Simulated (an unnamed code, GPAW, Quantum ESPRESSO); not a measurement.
**Graphene with a H2 pair in every 8 sites: bands and core levels**

Wanted: the XPS lines and the band structure of graphene with a H2 pair in every 8 sites.

Method: DFT, LDA, plane-wave PAW, default files, scalar-relativistic, in the first sound run; inputs show where later runs differ, in the unnamed code, Quantum ESPRESSO 7.5 and GPAW 26.7.0.

## Step 1: The starting structure

The cell holds 2 atoms: 2 C. Its edges and angles: a = 2.467 Å, b = 2.467 Å, c = 16.000 Å, α = 90.0°, β = 90.0°, γ = 120.0°. It derives from C. Vacuum lies along c.

## Step 2: The plain sheet

The plain sheet, as typed and not relaxed, is the reference.

Contents of input.yaml:

```yaml
crystal:
  lattice:
    - [2.467, 0.0, 0.0]
    - [-1.2335, 2.1364846711, 0.0]
    - [0.0, 0.0, 16.0]
  atoms:
    - { symbol: C, position: [0.3333333333, 0.6666666667, 0.5] }
    - { symbol: C, position: [0.6666666667, 0.3333333333, 0.5] }
kpoints:
  mp_grid: { grid: [30, 30, 1] }
  band_path:
    path:
      - [0.3333333333333, 0.3333333333333, 0.0]
      - [0.0, 0.0, 0.0]
      - [0.5, 0.0, 0.0]
      - [0.3333333333333, 0.3333333333333, 0.0]
    npoints: 20
scf:
  occupations: { method: fermi_dirac, width: 0.03 }
  n_extra_bands: 8
hamiltonian:
  xc: lda
  pseudopotentials: { kind: paw }
output:
  forces: true
  write_potential: true
  volumetric_format: []
  efg: { contact_densities: true }
  dos:
    projected: true
    de: 0.05
    e_range: [-30, 12]
    method: { smearing: { sigma: 0.1, scheme: gaussian } }
  fatbands: true
```

On the command line:

```sh
$ dft run input.yaml --threads 8 --pin off --max-ram 22528MiB --backend cpu --events-out ev --progress --plain --runs-dir out
```

Numbers of over 12 decimals in the logs are rounded to 6 here.

Output:

```text
scf.n_extra_bands = 8 over 4 filled bands (N_el = 8.0): the run solves 12 bands
Engine: dft, aarch64-unknown-linux-gnu
Pseudopotentials: kind: paw
Pseudopotential: C, paw, valence charge 4, recommended cutoff 420 eV (normal), C.paw
Functional definition: SPW92
  exchange = slater_x
  correlation = pw_c
Crystal: 2 atoms, lattice volume = 84.331 Å³
Basis set: ecut = 420 eV, 1583 PW (Γ)
Bands: 12, of which v1, the nominal top of the filled ones, is band 4 counted from 1 (3 counted from 0)
Symmetry: 24 space group operations
Space group: P6/mmm (ITA 191), of the structure as read, at distance tolerance 4.4e-5 Å
k-points: 91 of 900
Non-local potential: C, projectors of the file, l = 0: 2, l = 1: 2, l = 2: 1
PAW form: soft (Blöchl's): semilocal exchange-correlation on the pseudo side does not see the compensation charge
PAW frozen core: C, regenerated for the run's functional, and the local potential with it (the file was generated under x = pbe(κ = 0.804, μ = 0.219515), c = pbe(β = 0.066725))
PAW one-centre angular grid: C, 110 points (default); XC on 64 Gauss nodes
Initial density: superposition of atomic densities (neutral atoms: chi_scale 0, normalization atom), corrected by the library's trained network
Initial wavefunctions: pseudopotential atomic-orbital guess
Functional: x = slater, c = lda
SCF iter   1: F=—  HF=-485.906323 eV  |F-HF|=—  |Δ(HF+E_count)|=         —  Δρ=3.21e-3  dr2=3.43e-3  ethr=1.77e-3  ⟨swp⟩=6.0  Hψ=6976  notcnv=0  defer=7
preconditioner: auto → LDOS  [metal: Δε(μ)=0.000 eV  Ē_g=18.230 eV  σ=0.030 eV  W_gap=0.00  n_scr=8 (ndim 8)  ℏωp=11.4 eV  f_vac=0.742  D(μ)=0.07/eV (n_scr^D=2)  β→1.0]
SCF iter   2: F=—  HF=-485.907117 eV  |F-HF|=—  |Δ(HF+E_count)|=   7.94e-4  Δρ=5.29e-4  dr2=2.80e-4  ethr=4.28e-5  ⟨swp⟩=3.3  Hψ=3203  notcnv=0  defer=158
SCF iter   3: F=—  HF=-485.906997 eV  |F-HF|=—  |Δ(HF+E_count)|=   1.20e-4  Δρ=1.26e-4  dr2=1.21e-5  ethr=3.50e-6  ⟨swp⟩=2.6  Hψ=1962  notcnv=0  defer=158
SCF iter   4: F=—  HF=-485.907000 eV  |F-HF|=—  |Δ(HF+E_count)|=   2.81e-6  Δρ=1.23e-5  dr2=8.89e-8  ethr=1.51e-7  ⟨swp⟩=2.3  Hψ=1839  notcnv=0  defer=158
iter 5 did not close the SCF: its close was put off for the readings that it lacked (scf_convergence_deferred on its scf_iter line)
SCF iter   5: F=-485.907000 eV  HF=-485.907000 eV  |F-HF|=2.05e-9  |Δ(HF+E_count)|=   1.83e-7  Δρ=1.12e-6  dr2=1.39e-9  ethr=1.11e-9  ⟨swp⟩=2.4  Hψ=1363  notcnv=0  defer=158
SCF iter   6: F=-485.907000 eV  HF=-485.907000 eV  |F-HF|=3.52e-12  |Δ(HF+E_count)|=   2.52e-9  Δρ=5.70e-8  dr2=2.45e-12  ethr=1.74e-11  ⟨swp⟩=12.1  Hψ=7387  notcnv=0
SCF 1 converged in 6 iterations: F = -485.907000 eV  dr2 = 2.45e-12
  greatest PAW one-centre occupation: 0.664 electrons in one spin orbital (limit 2), on the C atom at site 1 (counted from 0), in its partial waves of l = 0
NSCF: frozen V_eff on 61 k-points
WARN: The output density's exchange-correlation potential varies sharply where the density is thin. Do not read a vacuum level from v_tot or v_xc, or from such a field of the output density. On a cell that repeats whose density bears no net charge and no dipole along the vacuum's axis use v_es (v_loc + v_h of the components); under efield.dipole_correction with no amplitude use v_es + v_field, which holds any externa [...]
SCF converged after 6 iterations
Free energy (F): -485.907000 eV
Harris-Foulkes:  -485.907000 eV  (|F-HF|=3.52e-12)
Internal energy: -485.906815 eV  (E = F + TS)
E sigma→0 (E₀):  -485.906908 eV
Entropy (-TS):   -0.000185 eV (-0.092 meV/atom)
Fermi energy:    -2.186229 eV
--- Per-component energies (eV) ---
  E_band       = -89.962391
  E_kinetic    = 181.423621
  E_local      = -2550.879415  (includes V_loc(G=0)·N_el)
  E_nonlocal   = 56.717191
  E_hartree    = 1177.952481
  E_xc         = -94.778874
  E_vxc        = -117.820098  (∫ρ·V_xc dr)
  E_paw        = -183.755781  (= ΣΔE_a)
  E_vpaw       = -15.308610  (= ΣTr[D̂ρ^β])
  E_aug_tail   = 0.000018  (compensation charges beyond the density's cutoff)
  E_ewald      = 927.288279
  E_core_change = 0.125665  (= ΣΔE_core)
  E_smearing   = -0.000185  (= −TS)
  E_closure    = 0.000000  (closes the sum)
  Σ components = -485.907000   (vs F -485.907000, Δ=0.00e0)
--- Forces (eV/Å), atoms counted from 1 ---
  atom   1  C      0.00000000    -0.00000000     0.00000000
  atom   2  C      0.00000000     0.00000000     0.00000000
  max |Σ_I F_I| component: 2.22e-16 eV/Å
--- PAW observables at the nuclei: V_zz in 10²¹ V/m², potentials from the cell's mean, atoms counted from 1 ---
  atom   1  C  V_zz =    +2.456081   η = 0.0000   by run symmetry: allowed
            electrostatic potential = -403.683919 V   contact ρ = 850.496688 e/Å³
  atom   2  C  V_zz =    +2.456081   η = 0.0000   by run symmetry: allowed
            electrostatic potential = -403.683919 V   contact ρ = 850.496688 e/Å³
--- Band table (eV; the first three rows and the last of 91) ---
  k-point 0: bands = [-21.4761, -9.8187, -5.2190, -5.2190, 1.2270, 2.2401, 2.6760, 4.2499, ... 4 higher]
  k-point 1: bands = [-21.4500, -9.7873, -5.3253, -5.2767, 1.2623, 2.2759, 2.7124, 4.2856, ... 4 higher]
  k-point 2: bands = [-21.3719, -9.6930, -5.6337, -5.4413, 1.3684, 2.3834, 2.8214, 4.3928, ... 4 higher]
  k-point 90: bands = [-14.5731, -14.5731, -12.7721, -2.1862, -2.1862, 8.1973, 10.6623, 10.6623, ... 4 higher]
```

It took 2.1 s on 8 threads of Arm Neoverse V1, shared host; peak memory 0.43 GiB.

Reading the cycles: dr2 is the Hartree energy of the density residual (eV), the measure of convergence; HF is the Harris–Foulkes estimate of the energy, which meets the free energy F at convergence.

Numbers from this step:

```yaml
free_energy: -485.9070 eV
energy_at_zero_smearing: -485.9069 eV
fermi_energy: -2.186 eV
symmetry_operations: 24
zero_of_energy: Fermi level
share_of_occupied_states_in_no_projected_shell: 0.006 of the occupied states in the window
dos_at_the_fermi_level: 0.0423 states/eV/cell
```

The electronic bands at the labelled points (eV, zero at the Fermi level; # counts the bands kept):

```
  point      #1      #2     #3    #4     #5     #6
      K  -12.39  -10.59   0.00  0.00  10.38  12.85
halfway   -7.66   -6.41  -5.34  6.06   6.33   7.09
      Γ   -7.63   -3.03  -3.03  3.41   4.43   4.86
halfway   -7.34   -5.90  -5.04  5.40   6.40   6.91
      M  -13.15   -6.41  -2.35  1.63   7.44  11.21
halfway  -12.73   -8.20  -1.76  1.42   9.92  11.50
      K  -12.39  -10.59   0.00  0.00  10.38  12.85
```

The electronic bands as a text plot (rows in eV, shown from -8.0 to 4.9 only):

```
    4.6 |               ** **********  **      *
    4.1 |        *        ***        **
    3.5 |       *            ********           *
    3.0 |     **                                 *
    2.5 |                                         *
    1.9 |    *                                     **
    1.4 |   *                                        ********
    0.8 |  *                                                 ***
    0.3 | *                                                     *
   -0.2 |**                                                     *
   -0.8 |  *                                                  **
   -1.3 |                                                   **
   -1.8 |   *                                            ***
   -2.4 |    *                                      *****
   -2.9 |     **               ****               **
   -3.4 |       *          ****   ***            *
   -4.0 |        *        ***       ***         *
   -4.5 |         *      **          * **    ***
   -5.1 |          *    **            *  ****
   -5.6 |           *****              *   ****
   -6.1 |            ***                ***    *****
   -6.7 |           *  ***             ***          ****
   -7.2 |         ** **   ****      ***   *             **
   -7.7 |        *  *         ******       *              *
         K                      Γ                    M          K
```

This run's widths, added to any smearing of the DOS itself: Gaussian 0.45 eV, Lorentzian 0.05 eV plus 0.05 an eV of depth. Table of intensity by binding energy, zero at the Fermi level; values in % of the maximum within 13 eV:

```
binding energy (eV)  21.2 eV  100 eV  400 eV  1486.7 eV  5414.7 eV
                 -1    0.812    1.05    1.24      0.965      0.876
                  0     2.67    2.79    2.50       1.47       1.13
                  1     16.1    15.1    10.9       4.24       2.06
                  2     41.1    38.0    26.4       9.36       3.74
                  3     53.9    49.9    35.0       12.7       5.32
                  4     65.8    62.0    46.0       19.3       10.5
                  5     73.2    70.8    56.5       27.6       18.1
                  6     91.8    90.8    76.9       41.6       29.9
                  7     84.3    88.0    84.1       53.7       43.7
                  8     49.8    59.5    71.6       56.9       52.0
                  9     38.6    52.0    71.9       62.8       59.8
                 10     32.5    49.8    75.8       69.9       67.9
                 11     18.2    47.9    83.1       81.4       80.9
                 12        -    54.7    99.6       99.6       99.6
                 13        -    47.5    91.6       93.6       94.3
                 14        -    58.3     127        135        138
                 15        -    58.9     130        139        142
                 16        -    57.4     130        141        144
                 17        -    57.1     135        147        151
                 18        -    56.0     138        153        157
                 19        -    43.0     111        124        129
                 20        -    12.4    31.5       35.1       36.2
```

From the Fermi level. Planar mean, electrostatic potential against z:

```
z (Å)  planar mean, electrostatic potential (eV)
  0.0                                       4.56
  0.5                                       4.56
  1.0                                       4.56
  1.5                                       4.56
  2.0                                       4.56
  2.5                                       4.56
  3.0                                       4.56
  3.5                                       4.56
  4.0                                       4.56
  4.5                                       4.56
  5.0                                       4.55
  5.5                                       4.55
  6.0                                       4.48
  6.5                                       4.13
  7.0                                       2.07
  7.5                                      -9.79
  8.0                                      -28.4
  8.5                                      -9.79
  9.0                                       2.07
  9.5                                       4.13
 10.0                                       4.48
 10.5                                       4.55
 11.0                                       4.55
 11.5                                       4.56
 12.0                                       4.56
 12.5                                       4.56
 13.0                                       4.56
 13.5                                       4.56
 14.0                                       4.56
 14.5                                       4.56
 15.0                                       4.56
 15.5                                       4.56
```

Recipe: projected DOS times atomic cross section and asymmetry factor (unpolarised light, 60° from the beam), occupied states only, Fermi edge at 20 K, a Lorentzian width of 0.05 eV growing by 0.05 eV per eV of binding energy, and a resolution of 0.45 eV. Each atom is damped by exp[−depth/(λ cos θ)], θ = 60° from the normal, λ from the universal curve. Curves are cut 10 eV under the photon energy, above any shell that the free atom's threshold puts out of reach, or at the lower edge of the window: 11.2 eV at 21.2 eV, 21 eV at 100 eV, 21 eV at 400 eV, 21 eV at 1486.7 eV and 21 eV at 5414.7 eV. Matrix elements of the solid and inelastic losses aren't modelled, nor non-dipole terms, which matter above 3 keV.

Share of each shell in the spectrum's area (%), by photon energy:

```
shell  21.2 eV  100 eV  400 eV  1486.7 eV  5414.7 eV
 C 2s      1.6    40.8    74.1       91.2       97.4
 C 2p     98.4    59.2    25.9        8.8        2.6
```

The DOS is smeared over a finite mesh, so a small value at the Fermi level depends on both. At the Fermi level the DOS is 0.04 states/eV a cell, a small value.

(Part 1 of 9 ends here.)

[Logs are printed without paths, hosts, clocks, repeated set-up lines and the standing remarks that a program may print on its own settings, such as how far it seeks lower states.]

[Hosts, paths, dates, database ids (printed as entryN), source tags and the programs' standing remarks are cut or masked in the printed files.]

[Maps of the electrostatic potential energy from the unnamed code leave out the sawtooth potential of an applied field or a dipole correction, so their vacuum need not be flat; work functions include it.]
